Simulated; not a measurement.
# BaGaNi in the AlB2 type: electron–phonon coupling and resistivity

Wanted: the electron–phonon coupling λ, α²F(ω) and the phonon-limited resistivity of BaGaNi in the AlB2 type, on meshes from cheap to dear.

Main program and level: unnamed code; DFT PBEsol, scalar-relativistic, plane waves, PAW; PAW set soft_1.

This is a report of a sequence of runs, with most program output left out.

The structure was built from a prototype and need not be the compound's stable phase.

In doubt: the program doubts the meshes or the phonons of the coupling sums (steps 7, 8), which bears on λ, Tc and transport values.

## Step 1: The starting structure

The structure is hexagonal, space group P-6m2 (No. 187). Conventional cell: a = 4.689 Å, b = 4.689 Å, c = 4.924 Å, α = 90.00°, β = 90.00°, γ = 120.00°. Nearest to Ba lie 6 Ga at 3.66 Å and 6 Ni at 3.66 Å. Nearest to Ga lie 3 Ni at 2.71 Å and 6 Ba at 3.66 Å. Nearest to Ni lie 3 Ga at 2.71 Å and 6 Ba at 3.66 Å. Farther neighbours are not listed.

## Step 2: Rough relaxation

The start is far from rest, so a relaxation with loose thresholds does the first part.

Input file input.yaml:

```yaml
crystal:
  lattice:
    - [4.68915, 0.0, 0.0]
    - [-2.34457, 4.06092, 0.0]
    - [0.0, 0.0, 4.92361]
  atoms:
    - { symbol: Ba, position: [0.0, 0.0, 0.0] }
    - { symbol: Ga, position: [0.33333333, 0.66666667, 0.5] }
    - { symbol: Ni, position: [0.66666667, 0.33333333, 0.5] }
kpoints:
  mp_grid: { grid: [6, 6, 4] }
hamiltonian:
  xc: pbesol
  pseudopotentials: { kind: paw, paw: { folder: soft_1 }, xc_functional: pbe }
scf:
  occupations: { method: gaussian, width: 0.1 }
output:
  forces: true
  stress: true
  eigenvalues: true
relax:
  adjacent_minimum: "off"
  f_tol: 0.05
  max_steps: 80
  cell: { stress_tol: 0.5 }
```

Started as:

```bash
$ dft run input.yaml --threads 4 --pin off --max-ram 12288MiB --backend cpu --events-out ev --progress --plain --runs-dir out
```

Wall time 9.4 s (4 threads of Arm Neoverse V1, shared host); peak memory 0.42 GiB.

This run has no spin polarisation, although Ni can carry a moment.

Step by step:

| step | energy less that of the first step (eV) | largest force component (eV/Å) | pressure (GPa) | volume (Å³) |
| --- | --- | --- | --- | --- |
| 1 | 0.0000 | 0.0000 | -8.09 | 93.76 |
| 2 | -0.5254 | 0.0000 | -5.72 | 82.63 |
| 3 | -0.7650 | 0.0000 | -0.63 | 72.59 |
| 4 | -0.7671 | 0.0000 | 0.22 | 71.53 |
| 5* | -0.7641 | 0.0000 | 0.21 | 71.53 |

Relaxation steps marked * repeat the geometry before them on a plane-wave basis chosen anew for their cell, so energy and pressure can jump there.

Forces are held to the 12 operations that the run works with; a distortion that breaks them can't arise in this run.

| conventional cell, symmetrised | before | after | change |
| --- | --- | --- | --- |
| a (Å) | 4.689 | 4.196 | -10.5 % |
| b (Å) | 4.689 | 4.196 | -10.5 % |
| c (Å) | 4.924 | 4.691 | -4.7 % |
| volume (Å³/atom) | 31.25 | 23.84 | -23.7 % |

Final coordinates:

```
Ba Ga Ni
1.0
     4.19633    0.00000    0.00000
    -2.09816    3.63413    0.00000
     0.00000    0.00000    4.69055
Ba Ga Ni
1 1 1
Direct
  0.00000 0.00000 0.00000
  0.33333 0.66667 0.50000
  0.66667 0.33333 0.50000
```

Numbers from this step:

```yaml
pressure: 0.2073 GPa
volume_per_atom: 23.84 Å³/atom
metallic_on_mesh: yes
gap_on_the_k_mesh: 0 eV
```

The largest force is now zero by symmetry and the largest stress component 0.25 GPa.

## Step 3: Relaxation

The structure is brought to rest under this functional.

input.yaml, the sections that differ from step 2:

```yaml
crystal:
  lattice:
    - [4.1963330682, -2.5834e-06, 0.0]
    - [-2.0981642968, 3.6341323315, 0.0]
    - [0.0, 0.0, 4.6905525898]
  atoms:
    - { symbol: Ba, position: [0.0, 0.0, 0.0] }
    - { symbol: Ga, position: [0.3333333333, 0.6666666667, 0.5] }
    - { symbol: Ni, position: [0.6666666667, 0.3333333333, 0.5] }
kpoints:
  mp_grid: { grid: [9, 9, 6] }
relax:
  adjacent_minimum: "off"
  f_tol: 0.005
  max_steps: 80
  cell: { stress_tol: 0.05 }
# hamiltonian, scf, output: as in step 2
```

Wall time 12 s (4 threads); peak memory 0.42 GiB; 44 s of CPU time.

Step by step:

| step | energy less that of the first step (eV) | largest force component (eV/Å) | pressure (GPa) | volume (Å³) |
| --- | --- | --- | --- | --- |
| 1 | 0.0000 | 0.0000 | 0.28 | 71.53 |
| 2 | -0.0033 | 0.0000 | -0.09 | 72.22 |
| 3 | -0.0041 | 0.0000 | 0.03 | 72.19 |
| 4 | -0.0042 | 0.0000 | 0.03 | 72.19 |

The log counts 1 steps on a newly chosen plane-wave basis, not all of them marked here; energy and pressure can jump at such steps.

| conventional cell, symmetrised | before | after | change |
| --- | --- | --- | --- |
| a (Å) | 4.196 | 4.176 | -0.5 % |
| b (Å) | 4.196 | 4.176 | -0.5 % |
| c (Å) | 4.691 | 4.780 | +1.9 % |
| volume (Å³/atom) | 23.84 | 24.06 | +0.9 % |

The relaxed structure:

```cif
data_structure
_symmetry_space_group_name_H-M 'P 1'
_symmetry_Int_Tables_number 1
_cell_length_a 4.1759
_cell_length_b 4.1759
_cell_length_c 4.7800
_cell_angle_alpha 90.000
_cell_angle_beta 90.000
_cell_angle_gamma 120.000
_cell_volume 72.19
loop_
_atom_site_label
_atom_site_type_symbol
_atom_site_fract_x
_atom_site_fract_y
_atom_site_fract_z
_atom_site_occupancy
Ba1 Ba 0.00000 0.00000 0.00000 1
Ga2 Ga 0.33333 0.66667 0.50000 1
Ni3 Ni 0.66667 0.33333 0.50000 1
```

This step gave:

```yaml
pressure: 0.03215 GPa
volume_per_atom: 24.06 Å³/atom
```

The largest force is now zero by symmetry and the largest stress component 0.037 GPa.

## Step 4: Relaxing tightly for phonons

No force is left; the cell is relaxed once more with another smearing and tight thresholds.

input.yaml, the sections that differ from step 3:

```yaml
crystal:
  lattice:
    - [4.1759032035, -2.5708e-06, 0.0]
    - [-2.0879493753, 3.6164395433, 0.0]
    - [0.0, 0.0, 4.7799557144]
  atoms:
    - { symbol: Ba, position: [0.0, 0.0, 0.0] }
    - { symbol: Ga, position: [0.3333333333, 0.6666666667, 0.5] }
    - { symbol: Ni, position: [0.6666666667, 0.3333333333, 0.5] }
scf:
  occupations: { method: methfessel_paxton, width: 0.2 }
relax:
  adjacent_minimum: "off"
  f_tol: 0.001
  max_steps: 60
  cell: { stress_tol: 0.01 }
# kpoints, hamiltonian, output: as in step 3
```

Run time: 12 s. Hardware: 4 threads; peak memory 0.43 GiB.

Step by step:

| step | energy less that of the first step (eV) | largest force component (eV/Å) | pressure (GPa) | volume (Å³) |
| --- | --- | --- | --- | --- |
| 1 | 0.0000 | 0.0000 | 0.02 | 72.19 |
| 2 | 0.0000 | 0.0000 | 0.00 | 72.23 |
| 3 | 0.0000 | 0.0000 | 0.00 | 72.24 |
| 4 | 0.0000 | 0.0000 | 0.00 | 72.24 |

The log counts 1 steps on a newly chosen plane-wave basis, not all of them marked here; energy and pressure can jump at such steps.

| conventional cell, symmetrised | before | after | change |
| --- | --- | --- | --- |
| a (Å) | 4.176 | 4.175 | -0.0 % |
| b (Å) | 4.176 | 4.175 | -0.0 % |
| c (Å) | 4.780 | 4.786 | +0.1 % |
| volume (Å³/atom) | 24.06 | 24.08 | +0.1 % |

Final coordinates:

```
Ba Ga Ni
1.0
     4.17482    0.00000    0.00000
    -2.08741    3.61550    0.00000
     0.00000    0.00000    4.78604
Ba Ga Ni
1 1 1
Direct
  0.00000 0.00000 0.00000
  0.33333 0.66667 0.50000
  0.66667 0.33333 0.50000
```

This step gave:

```
pressure        : -0.004350 GPa
volume per atom : 24.08 Å³/atom
```

The largest force is now zero by symmetry and the largest stress component 0.0059 GPa, small enough for phonons.

## Step 5: Lattice stability: q 2×2×2, k 4×4×4

Couplings are defined for a stable lattice alone, so phonons come first.

Input file input.yaml:

```yaml
crystal:
  lattice:
    - [4.1748180134, -2.5702e-06, 0.0]
    - [-2.0874067808, 3.6154997408, 0.0]
    - [0.0, 0.0, 4.7860410272]
  atoms:
    - { symbol: Ba, position: [0.0, 0.0, 0.0] }
    - { symbol: Ga, position: [0.3333333333, 0.6666666667, 0.5] }
    - { symbol: Ni, position: [0.6666666667, 0.3333333333, 0.5] }
kpoints:
  mp_grid: { grid: [4, 4, 4] }
hamiltonian:
  xc: pbesol
  pseudopotentials: { kind: paw, paw: { folder: soft_1 }, xc_functional: pbe }
scf:
  occupations: { method: methfessel_paxton, width: 0.2 }
output:
  eigenvalues: true
phonons:
  method: dfpt
  qmesh: [2, 2, 2]
  temperatures: { t_max: 1000, t_step: 50 }
  qpath:
    path:
      - [[0.0, 0.0, 0.0], [0.5, 0.0, 0.0], [0.33333333, 0.33333333, 0.0], [0.0, 0.0, 0.0], [0.0, 0.0, 0.5], [0.5, 0.0, 0.5], [0.33333333, 0.33333333, 0.5], [0.0, 0.0, 0.5]]
      - [[0.5, 0.0, 0.5], [0.5, 0.0, 0.0]]
      - [[0.33333333, 0.33333333, 0.5], [0.33333333, 0.33333333, 0.0]]
    npoints: 10
```

The job ended after 54 s (4 threads; peak memory 0.59 GiB).

This step gave:

- zero point energy: 0.05879 eV/cell
- share of imaginary modes in the plain interpolation between solved wavevectors: 0
- highest frequency, solved or plainly interpolated: 204.9 cm⁻¹
- Debye temperature (second moment): 219 K

Solved on the 2×2×2 mesh alone; all other wavevectors are interpolated. The phonon branches at the labelled points (cm⁻¹):

| point | branch 1 | branch 2 | branch 3 | branch 4 | branch 5 | branch 6 | branch 7 | branch 8 | branch 9 |
| --- | --- | --- | --- | --- | --- | --- | --- | --- | --- |
| Γ | 0 | 0 | 0 | 69 | 94 | 94 | 135 | 200 | 200 |
| halfway | 33 | 44 | 65 | 70 | 91 | 106 | 124 | 190 | 201 |
| M | 48 | 61 | 66 | 87 | 92 | 109 | 127 | 176 | 202 |
| halfway | 57 | 62 | 66 | 81 | 90 | 108 | 136 | 170 | 202 |
| K | 63 | 67 | 69 | 74 | 86 | 106 | 148 | 161 | 203 |
| halfway | 41 | 49 | 64 | 71 | 93 | 110 | 121 | 187 | 202 |
| Γ | 0 | 0 | 0 | 69 | 94 | 94 | 135 | 200 | 200 |
| halfway | 12 | 12 | 54 | 81 | 81 | 84 | 131 | 200 | 200 |
| A | 32 | 32 | 59 | 59 | 85 | 93 | 124 | 200 | 200 |
| halfway | 49 | 53 | 69 | 70 | 82 | 107 | 119 | 190 | 200 |
| L | 46 | 68 | 68 | 73 | 80 | 119 | 137 | 176 | 201 |
| halfway | 45 | 55 | 65 | 78 | 94 | 118 | 141 | 170 | 203 |
| H | 45 | 48 | 61 | 82 | 101 | 118 | 149 | 161 | 205 |
| halfway | 48 | 60 | 60 | 80 | 82 | 112 | 118 | 187 | 201 |
| A | 32 | 32 | 59 | 59 | 85 | 93 | 124 | 200 | 200 |
| jump to L | 46 | 68 | 68 | 73 | 80 | 119 | 137 | 176 | 201 |
| halfway | 57 | 57 | 68 | 79 | 85 | 115 | 133 | 176 | 202 |
| M | 48 | 61 | 66 | 87 | 92 | 109 | 127 | 176 | 202 |
| jump to H | 45 | 48 | 61 | 82 | 101 | 118 | 149 | 161 | 205 |
| halfway | 51 | 62 | 65 | 79 | 91 | 114 | 148 | 161 | 204 |
| K | 63 | 67 | 69 | 74 | 86 | 106 | 148 | 161 | 203 |

Lowest modes at the softest wavevector of the mesh. Modes at q = (0.000, 0.000, 0.500), with each element's share of the kinetic energy:

| mode | frequency (cm⁻¹) | Ba % | Ga % | Ni % |
| --- | --- | --- | --- | --- |
| 1 | 31.6 | 100 | 0 | 0 |
| 2 | 31.6 | 100 | 0 | 0 |
| 3 | 59.0 | 0 | 48 | 52 |
| 4 | 59.0 | 0 | 48 | 52 |
| 5 | 85.1 | 100 | 0 | 0 |
| 6 | 92.9 | 0 | 11 | 89 |

Displacements in mode 1 (31.6 cm⁻¹), the largest set to 1, in the home cell:
```
Ba1 0.00 1.00 0.00
Ga2 0.00 0.00 0.00
Ni3 0.00 0.00 0.00
```

Displacements in mode 3 (59.0 cm⁻¹), the largest set to 1, in the home cell (x, y, z of the real part, then of the imaginary part):
```
Ba1  0.00  0.00  0.00  0.00  0.00  0.00
Ga2 -0.20  0.88  0.00  0.20  0.04  0.00
Ni3 -0.22  1.00  0.00  0.23  0.05  0.00
```

Among the solved wavevectors the lowest mode, translations apart, is 31.6 cm⁻¹, so these are real on this k mesh.

## Step 6: Resistivity: q 2×2×2, k 4×4×4, scattering 8×8×8

A first run on coarse meshes.

input.yaml: that of step 5 with these lines changed.

```diff
@@ -28 +28,6 @@
     npoints: 10
+  electrical_resistivity:
+    mesh: [8, 8, 8]
+    temperatures: [20.0, 50.0, 77.0, 100.0, 150.0, 200.0, 300.0, 400.0, 600.0, 800.0]
+  superconductivity: { mesh: [8, 8, 8], eliashberg_equations: false }
+  electron_occupations: "off"
```

Wall time 90 s (4 threads); peak memory 0.84 GiB.

Numbers from this step:

```yaml
resistivity_at_300_k: 50.81 μΩ cm, mean of the axes
coupling_constant_lambda: 0.6968
density_of_states_at_the_fermi_level: 1.232 states/eV a spin and cell
log_mean_phonon_energy_omega_log: 6.876 meV
transport_coupling_constant_lambda_tr: 0.713, 0.713, 0.6821 (xx, yy, zz)
drude_plasma_energy: 4.834, 4.834, 3.202 eV (xx, yy, zz)
resistivity_times_mean_free_path: 11.36, 11.36, 19.85 × 10⁻¹⁶ Ω m² (xx, yy, zz)
second_moment_phonon_energy_omega: 10.39 meV
```

Resistivity, by row:

| T (K) | ρ_xx (μΩ cm) | ρ_yy | ρ_zz | ρ by Ziman's lowest order, mean | ρ by relaxation times, mean | within 2 % of the coarser mesh |
| --- | --- | --- | --- | --- | --- | --- |
| 20 | 0.4323 | 0.4323 | 0.9454 | 0.9463 | 0.6235 | no |
| 50 | 3.821 | 3.821 | 8.666 | 5.964 | 5.272 | no |
| 77 | 7.459 | 7.459 | 16.67 | 11.06 | 10.2 | no |
| 100 | 10.53 | 10.53 | 23.33 | 15.37 | 14.34 | no |
| 150 | 17.05 | 17.05 | 37.39 | 24.59 | 23.11 | no |
| 200 | 23.5 | 23.5 | 51.24 | 33.84 | 31.78 | no |
| 300 | 36.64 | 36.64 | 79.16 | 52.98 | 49.37 | no |
| 400 | 50.17 | 50.17 | 107.6 | 73.01 | 67.41 | no |
| 600 | 77.67 | 77.67 | 165.1 | 114.2 | 104.1 | no |
| 800 | 104.9 | 104.9 | 221.7 | 155.6 | 140.4 | no |

Some states were left unconverged by the eigensolver. By its own test the run is not converged in the mesh. λ = 0.697 and 50.8 μΩ cm at 300 K. The run's own test puts 224 % between its two finest meshes on the component of the resistivity at 300 K that moves most, so it is not converged. By the run's own test λ moves by 33 % between its two finest scattering meshes.

## Step 7: Electron–phonon run: q 3×3×2, k 6×6×4, scattering 12×12×8

The next rung changes the q mesh, which sets the reach of the force constants and couplings; the k mesh of the density and its response; the scattering mesh, which samples the Fermi surface; the phonon self-energy between the q points, now taken in.

input.yaml: that of step 6 with these lines changed.

```diff
@@ -10,3 +10,3 @@
 kpoints:
-  mp_grid: { grid: [4, 4, 4] }
+  mp_grid: { grid: [6, 6, 4] }
 hamiltonian:
@@ -20,3 +20,3 @@
   method: dfpt
-  qmesh: [2, 2, 2]
+  qmesh: [3, 3, 2]
   temperatures: { t_max: 1000, t_step: 50 }
@@ -29,5 +29,4 @@
   electrical_resistivity:
-    mesh: [8, 8, 8]
+    mesh: [12, 12, 8]
     temperatures: [20.0, 50.0, 77.0, 100.0, 150.0, 200.0, 300.0, 400.0, 600.0, 800.0]
-  superconductivity: { mesh: [8, 8, 8], eliashberg_equations: false }
-  electron_occupations: "off"
+  superconductivity: { mesh: [12, 12, 8] }
```

Wall time 11 min (4 threads); peak memory 5.1 GiB.

This step gave:

```yaml
zero_point_energy: 0.06040 eV/cell
share_of_imaginary_modes_in_the_plain_interpolation_between_solved_wavevectors: 0.0016
highest_frequency_solved_or_plainly_interpolated: 211.2 cm⁻¹
debye_temperature_second_moment: 226 K
resistivity_at_300_k: 50.41 μΩ cm, mean of the axes
coupling_constant_lambda: 0.9096
density_of_states_at_the_fermi_level: 1.216 states/eV a spin and cell
log_mean_phonon_energy_omega_log: 2.803 meV
transport_coupling_constant_lambda_tr: 0.736, 0.736, 0.6369 (xx, yy, zz)
drude_plasma_energy: 4.535, 4.535, 3.33 eV (xx, yy, zz)
resistivity_times_mean_free_path: 12.8, 12.8, 17.25 × 10⁻¹⁶ Ω m² (xx, yy, zz)
second_moment_phonon_energy_omega: 9.077 meV
```

The run reports squared frequencies that differ by up to 48 % between the solve mesh and the fine mesh. The program warns of modes at or below zero frequency in the interpolation and leaves them out of its thermodynamic sums. Some states were left unconverged by the eigensolver. By its own test the run is not converged in the mesh. λ = 0.910 and 50.4 μΩ cm at 300 K, against 0.697 and 50.8 in the run with q 2×2×2, k 4×4×4, scattering 8×8×8 (+30.5 % and -0.8 %). By the run's own test λ moves by 17 % between its two finest scattering meshes.

## Step 8: Resistivity: scattering mesh 18×18×12

The next rung changes the scattering mesh, which samples the Fermi surface.

input.yaml: that of step 7 with these lines changed.

```diff
@@ -29,4 +29,4 @@
   electrical_resistivity:
-    mesh: [12, 12, 8]
+    mesh: [18, 18, 12]
     temperatures: [20.0, 50.0, 77.0, 100.0, 150.0, 200.0, 300.0, 400.0, 600.0, 800.0]
-  superconductivity: { mesh: [12, 12, 8] }
+  superconductivity: { mesh: [18, 18, 12] }
```

Run time: 12 min. Hardware: 4 threads; peak memory 5 GiB.

This step gave:

```yaml
resistivity_at_300_k: 50.22 μΩ cm, mean of the axes
coupling_constant_lambda: 0.8511
density_of_states_at_the_fermi_level: 1.182 states/eV a spin and cell
log_mean_phonon_energy_omega_log: 3.385 meV
transport_coupling_constant_lambda_tr: 0.7172, 0.7172, 0.6531 (xx, yy, zz)
drude_plasma_energy: 4.501, 4.501, 3.481 eV (xx, yy, zz)
resistivity_times_mean_free_path: 12.81, 12.81, 16.38 × 10⁻¹⁶ Ω m² (xx, yy, zz)
second_moment_phonon_energy_omega: 9.373 meV
```

Some points of the scattering mesh along the symmetry lines, up to three branches each (those of largest λ), at most 39 rows; the frequencies are those of the scattering step, which can differ from the solved and plainly interpolated ones; single rows converge slowly. Mode couplings:

| q1 | q2 | q3 | branch | ħω (meV) | λ_q | half width (meV) |
| --- | --- | --- | --- | --- | --- | --- |
| 0.1667 | 0.1667 | 0 | 1 | 3.94 | 0.201 | 0.0116 |
| 0.1667 | 0.1667 | 0 | 2 | 5.07 | 0.0896 | 0.00856 |
| 0.1667 | 0.1667 | 0 | 4 | 9.8 | 0.0658 | 0.0235 |
| 0 | 0 | 0.5 | 1 | 5.16 | 0.177 | 0.0175 |
| 0 | 0 | 0.5 | 2 | 5.16 | 0.177 | 0.0175 |
| 0 | 0 | 0.5 | 5 | 10.94 | 0.148 | 0.0656 |
| 0.2222 | 0.2222 | 0.5 | 1 | 5.56 | 0.148 | 0.017 |
| 0.2222 | 0.2222 | 0.5 | 2 | 6.83 | 0.077 | 0.0133 |
| 0.2222 | 0.2222 | 0.5 | 4 | 10.24 | 0.0545 | 0.0212 |
| 0.5 | 0 | 0.1667 | 2 | 7.49 | 0.0817 | 0.017 |
| 0.5 | 0 | 0.1667 | 3 | 9.21 | 0.0806 | 0.0254 |
| 0.5 | 0 | 0.1667 | 6 | 14.99 | 0.0691 | 0.0577 |
| 0.3333 | 0.3333 | 0 | 1 | 8.48 | 0.152 | 0.0404 |
| 0.3333 | 0.3333 | 0 | 2 | 9.05 | 0.134 | 0.0406 |
| 0.3333 | 0.3333 | 0 | 6 | 13.47 | 0.181 | 0.122 |

The run reports squared frequencies that differ by up to 48 % between the solve mesh and the fine mesh. The program warns of modes at or below zero frequency in the interpolation and leaves them out of its thermodynamic sums. Some states were left unconverged by the eigensolver. By its own test the run is not converged in the mesh. λ = 0.851 and 50.2 μΩ cm at 300 K, against 0.910 and 50.4 in the run with q 3×3×2, k 6×6×4, scattering 12×12×8 (-6.4 % and -0.4 %).

(Continued in part 2 of 2.)

[Logs are printed without paths, hosts, clocks, repeated set-up lines and the standing remarks that a program may print on its own settings, such as how far it seeks lower states.]

[Hosts, paths, dates, database ids (printed as entryN), source tags and the programs' standing remarks are cut or masked in the printed files.]
